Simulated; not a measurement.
Records of electronic-structure calculations.

## Graphene/graphane periodic stack (74 atoms): a short ab initio trajectory

The cell holds 74 atoms: 50 C and 24 H. Its edges and angles: a = 8.834 Å, b = 8.834 Å, c = 8.340 Å, α = 90.0°, β = 90.0°, γ = 120.0°. It derives from C and CH. 13 cells of graphene (a = 2.46 A, strained -0.40 %) and 12 cells of graphane (a = 2.54 A, +0.40 %) on one hexagonal cell, twist 16.10 deg; facing atoms 2.82, 2.84 A apart; periodic along z; displaced by a Gaussian of 0.01 A. Regions: layer 1, 26 atoms (26 C); layer 2, 48 atoms (24 C and 24 H). The structure's axis is c.

| Item | Value |
| --- | --- |
| method | Kohn-Sham DFT, PBE+D4, PAW (set soft_2), plane waves |
| program | unnamed code |
| settings of one run | cutoff 420 eV, 2×2×2 k-mesh, Gaussian occupations, smearing width 0.05 eV |
| cost | 3 runs, 6.7 min in all on 4 threads of Arm Neoverse V1, shared host (the runs of this entry) |
| notes | The run spans 0.04 ps, too short for its means to be equilibrium values. The pressure of a single frame lacks the kinetic term, about 0.97 GPa here. |
| mean temperature, second half | 535.3 K |
| temperature swing, second half | 55.59 K |
| free energy per atom | -174.8008 eV/atom |
| density | 1.84 g/cm³ |
| pressure | 1.16 GPa |
| r.m.s. force component | 1.449 eV/Å |
| wall time of the 3 DFT runs | 6.7 min |

Over the second half of 36 fs the temperature averages 535 K, rising from about 467 to 572 K (means over the first and last quarter of that half). The mean temperature of 535 K lies well off the 900 K of the input, so the thermostat hasn't yet brought the run to equilibrium.

[Hosts, paths, dates, database ids (printed as entryN), source tags and the programs' standing remarks are cut or masked in the printed files.]
